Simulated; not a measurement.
# ZrCdS3 (model cell, started as cubic perovskite with Zr in the octahedra): phonon inputs changed

Aim: a phonon run on ZrCdS3 (model cell, started as cubic perovskite with Zr in the octahedra) at the usual settings, then tests of other inputs against it.

Program: an electronic-structure code. Level of theory: DFT PBEsol, scalar-relativistic, plane waves, PAW; PAW set soft_1. Results are calculated unless marked as measured.

This is a report of a sequence of runs, with most program output left out.

The structure was built from a prototype and need not be the compound's stable phase.

## Step 1: Set-up

It takes space group Pm-3m (No. 221, cubic). Conventional cell: a = 4.920 Å, b = 4.920 Å, c = 4.920 Å, α = 90.00°, β = 90.00°, γ = 90.00°. Nearest to Cd lie 12 S at 3.48 Å. Nearest to Zr lie 6 S at 2.46 Å. S has 2 Zr at 2.46 Å nearest. Farther neighbours and most contacts between anions are not listed.

## Step 2: Modes at Γ

The cell comes from relaxations at this level that are not shown. The zone centre comes first: it holds the modes that light can see, as far as symmetry allows. No field response is asked, since the mesh shows no gap.

Input file input.yaml:

```yaml
crystal:
  lattice:
    - [4.9204475525, 0.0, 0.0]
    - [0.0, 4.9204475525, 0.0]
    - [0.0, 0.0, 4.9204475525]
  atoms:
    - { symbol: Cd, position: [0.0, 0.0, 0.0] }
    - { symbol: Zr, position: [0.5, 0.5, 0.5] }
    - { symbol: S, position: [0.5, 0.5, 0.0] }
    - { symbol: S, position: [0.5, 0.0, 0.5] }
    - { symbol: S, position: [0.0, 0.5, 0.5] }
kpoints:
  mp_grid: { grid: [8, 8, 8] }
hamiltonian:
  xc: pbesol
  pseudopotentials: { kind: paw, paw: { folder: soft_1 }, xc_functional: pbe }
scf:
  occupations: { method: methfessel_paxton, width: 0.2 }
output:
  eigenvalues: true
phonons:
  method: dfpt
```

Command:

```sh
$ dft run input.yaml --threads 8 --pin off --max-ram 16384MiB --backend cpu --events-out ev --progress --plain --runs-dir out
```

Elapsed: 24 s, on 8 threads of AMD EPYC 7B13 (Zen 3), shared host; peak memory 1.7 GiB.

This step gave:

```yaml
volume_per_atom: 23.83 Å³
gap_on_the_k_mesh: 0 eV
sum_rule_residual_before_enforcement: 7.75e-5 eV/Å²
point_group: m-3m
highest_optical_mode_at_the_zone_centre_no_lo_to_term: 356.7 cm⁻¹
lowest_optical_zone_centre_mode: -135.7 cm⁻¹
```

Patterns of degenerate modes are one choice out of their space. The modes at Γ (shares of kinetic energy by element, %) (negative means imaginary):

| mode | frequency (cm⁻¹) | symmetry | Cd % | Zr % | S % |
| --- | --- | --- | --- | --- | --- |
| 1 | -135.7 | T2u | 0 | 0 | 100 |
| 2 | -135.7 | T2u | 0 | 0 | 100 |
| 3 | -135.7 | T2u | 0 | 0 | 100 |
| 4 | -118.8 | T1u | 18 | 10 | 73 |
| 5 | -118.8 | T1u | 18 | 10 | 73 |
| 6 | -118.8 | T1u | 18 | 10 | 73 |
| 7 | -57.3 | T1u | 45 | 49 | 6 |
| 8 | -57.3 | T1u | 45 | 49 | 6 |
| 9 | -57.3 | T1u | 45 | 49 | 6 |
| 10 | 0.0 | acoustic | 37 | 30 | 32 |
| 11 | 0.0 | acoustic | 37 | 30 | 32 |
| 12 | 0.0 | acoustic | 37 | 30 | 32 |
| 13 | 356.7 | T1u | 0 | 11 | 89 |
| 14 | 356.7 | T1u | 0 | 11 | 89 |
| 15 | 356.7 | T1u | 0 | 11 | 89 |

Displacements in mode 1 (-135.7 cm⁻¹), the largest set to 1:
```
Cd1  0.00  0.00  0.00
Zr2  0.00  0.00  0.00
S3   0.02 -1.00  0.00
S4  -0.02  0.00  0.27
S5   0.00  1.00 -0.27
```

Displacements in mode 13 (356.7 cm⁻¹), the largest set to 1:
```
Cd1  0.00  0.00  0.00
Zr2  0.00 -0.21  0.00
S3   0.00 -0.20 -0.02
S4   0.00  1.00  0.00
S5   0.00 -0.20  0.00
```

Before it was imposed, the acoustic sum rule was missed by 7.8e-5 eV/Å². Small misses are needed for a sound result but don't prove that mesh and cutoff are converged. The lowest optical mode is imaginary, 135.7i cm⁻¹, so the energy falls along it.

## Step 3: Phonons on a q mesh

Stability and thermal properties need the whole zone. Linear response on a 2×2×2 q mesh gives force constants as far as a supercell of that size would.

Edit input.yaml of step 2 so:

```diff
@@ -22 +22,8 @@
   method: dfpt
+  qmesh: [2, 2, 2]
+  temperatures: { t_max: 1000, t_step: 50 }
+  qpath:
+    path:
+      - [[0.0, 0.0, 0.0], [0.0, 0.5, 0.0], [0.5, 0.5, 0.0], [0.0, 0.0, 0.0], [0.5, 0.5, 0.5], [0.0, 0.5, 0.0]]
+      - [[0.5, 0.5, 0.5], [0.5, 0.5, 0.0]]
+    npoints: 10
```

Elapsed: 1.7 min, on 8 threads; peak memory 1.5 GiB.

This step gave:

```
sum-rule residual before enforcement                    : 5.53e-5 eV/Å²
lowest frequency on the path                            : -183.6 cm⁻¹
highest frequency on the path or at a solved wavevector : 466.9 cm⁻¹
lowest mode on the q mesh (acoustic modes at Γ apart)   : -183.6 cm⁻¹
```

Frequencies (cm⁻¹) solved at each irreducible wavevector; negative means imaginary. Frequencies by wavevector, by row:

| q in reciprocal lattice units | star | mode 1 | mode 2 | mode 3 | mode 4 | mode 13 | mode 14 | mode 15 |
| --- | --- | --- | --- | --- | --- | --- | --- | --- |
| 0 0 0 | 1 | -135.7 | -135.7 | -135.7 | -118.8 | 356.7 | 356.7 | 356.7 |
| 0 0 -0.5 | 3 | -129.3 | -118 | -118 | -71.3 | 361.4 | 361.4 | 414.9 |
| 0 -0.5 -0.5 | 3 | -183.6 | -97.4 | -97.4 | -64.5 | 364.2 | 367.4 | 446.3 |
| -0.5 -0.5 -0.5 | 1 | -180.2 | -180.2 | -180.2 | -64.9 | 361.9 | 361.9 | 466.9 |

Symmetry leaves 4 wavevectors to solve. The lowest mode among them, the acoustic zeros apart, lies at q = (0, -0.5, -0.5) and is imaginary, 183.6i cm⁻¹, so the energy falls along it.

## Step 4: Test: finite displacements in a 3×3×3 supercell

The change under test: finite displacements in a 3×3×3 supercell. Against the base run the input also has a cap on SCF iterations.

This step: DFT PBEsol, scalar-relativistic, plane waves, PAW.

Edit input.yaml of step 3 so:

```diff
@@ -18,2 +18,3 @@
   occupations: { method: methfessel_paxton, width: 0.2 }
+  max_iter: 60
 output:
@@ -21,4 +22,4 @@
 phonons:
-  method: dfpt
-  qmesh: [2, 2, 2]
+  method: fd
+  supercell: [3, 3, 3]
   temperatures: { t_max: 1000, t_step: 50 }
```

Run time: 0.03 s. Hardware: 8 threads; peak memory 0.04 GiB.

The program refused the input before any cycle.

The program's message: “Error: 3 input errors — fix all and re-run
  1. invalid value for `phonons.supercell`: axis 0: the count 3 must divide kpoints.mp_grid.grid dimension 8 — the displaced supercells solve the k-mesh fold …”

The fault put into the input: a supercell that doesn't divide the k mesh.

## Step 5: Test: shifted k mesh

The change under test: shifted k mesh. A shifted mesh samples other points and can lower the symmetry.

This step: DFT PBEsol, scalar-relativistic, plane waves, PAW; PAW set soft_1.

Edit input.yaml of step 4 so:

```diff
@@ -12,3 +12,3 @@
 kpoints:
-  mp_grid: { grid: [8, 8, 8] }
+  mp_grid: { grid: [8, 8, 8], shift: [0.5, 0.5, 0.5] }
 hamiltonian:
@@ -18,3 +18,2 @@
   occupations: { method: methfessel_paxton, width: 0.2 }
-  max_iter: 60
 output:
@@ -22,4 +21,4 @@
 phonons:
-  method: fd
-  supercell: [3, 3, 3]
+  method: dfpt
+  qmesh: [2, 2, 2]
   temperatures: { t_max: 1000, t_step: 50 }
```

The job ended after 66 s (8 threads; peak memory 1.1 GiB).

This step gave:

```
sum-rule residual before enforcement                    : 1.65e-5 eV/Å²
lowest frequency on the path                            : -193.0 cm⁻¹
highest frequency on the path or at a solved wavevector : 468.7 cm⁻¹
highest optical mode at the zone centre (no LO-TO term) : 356.6 cm⁻¹
lowest optical zone-centre mode                         : -142.5 cm⁻¹
lowest mode on the q mesh (acoustic modes at Γ apart)   : -193 cm⁻¹
```

Frequencies (cm⁻¹) solved at each irreducible wavevector; negative means imaginary. Frequencies by wavevector, by row:

| q in reciprocal lattice units | star | mode 1 | mode 2 | mode 3 | mode 4 | mode 13 | mode 14 | mode 15 |
| --- | --- | --- | --- | --- | --- | --- | --- | --- |
| 0 0 0 | 1 | -142.5 | -142.5 | -142.5 | -117.5 | 356.6 | 356.6 | 356.6 |
| 0 0 -0.5 | 3 | -133.9 | -118.8 | -118.8 | -72.3 | 361.3 | 361.3 | 415.6 |
| 0 -0.5 -0.5 | 3 | -193 | -101 | -101 | -64.5 | 367.2 | 367.4 | 445.8 |
| -0.5 -0.5 -0.5 | 1 | -188.8 | -188.8 | -188.8 | -65 | 366.8 | 366.8 | 468.7 |

Patterns of degenerate modes are one choice out of their space. Modes at Γ, with each element's share of the kinetic energy (negative means imaginary):

| mode | frequency (cm⁻¹) | symmetry | Cd % | Zr % | S % |
| --- | --- | --- | --- | --- | --- |
| 1 | -142.5 | T2u | 0 | 0 | 100 |
| 2 | -142.5 | T2u | 0 | 0 | 100 |
| 3 | -142.5 | T2u | 0 | 0 | 100 |
| 4 | -117.5 | T1u | 19 | 9 | 72 |
| 5 | -117.5 | T1u | 19 | 9 | 72 |
| 6 | -117.5 | T1u | 19 | 9 | 72 |
| 7 | -56.0 | T1u | 44 | 50 | 7 |
| 8 | -56.0 | T1u | 44 | 50 | 7 |
| 9 | -56.0 | T1u | 44 | 50 | 7 |
| 10 | 0.0 | acoustic | 37 | 30 | 32 |
| 11 | 0.0 | acoustic | 37 | 30 | 32 |
| 12 | 0.0 | acoustic | 37 | 30 | 32 |
| 13 | 356.6 | T1u | 0 | 11 | 89 |
| 14 | 356.6 | T1u | 0 | 11 | 89 |
| 15 | 356.6 | T1u | 0 | 11 | 89 |

With shifted k mesh the modes on the same q mesh, paired by rank, move by up to 17.3 cm⁻¹.

## Step 6: Summary of results

```
highest optical mode at the zone centre (no LO-TO term), base           : 357 cm⁻¹
lowest optical zone-centre mode, base                                   : -136 cm⁻¹
highest optical mode at the zone centre (no LO-TO term), shifted k mesh : 357 cm⁻¹
lowest optical zone-centre mode, shifted k mesh                         : -142 cm⁻¹
```

What this shows: With finite displacements in a 3×3×3 supercell the run was refused at the start: a supercell that doesn't divide the k mesh. With shifted k mesh the modes on the same q mesh, paired by rank, move by up to 17.3 cm⁻¹. The base run itself has imaginary modes: it ran to its end, but the structure is not a minimum. With no gap, or one that is small against the smearing, the frequencies hang on the k mesh and the smearing, most of all near Kohn anomalies. The PAW files were made for PBE and serve the other functionals too. A phonon run warned that its eigensolver left some bands unconverged in a pass. The starting cell was built on a prototype and not taken from a measurement, so the phase need not exist. These are harmonic frequencies at zero temperature: anharmonic shifts, linewidths and thermal expansion are left out.

[Logs are printed without paths, hosts, clocks, repeated set-up lines and the standing remarks that a program may print on its own settings, such as how far it seeks lower states.]

[Hosts, paths, dates, database ids (printed as entryN), source tags and the programs' standing remarks are cut or masked in the printed files.]
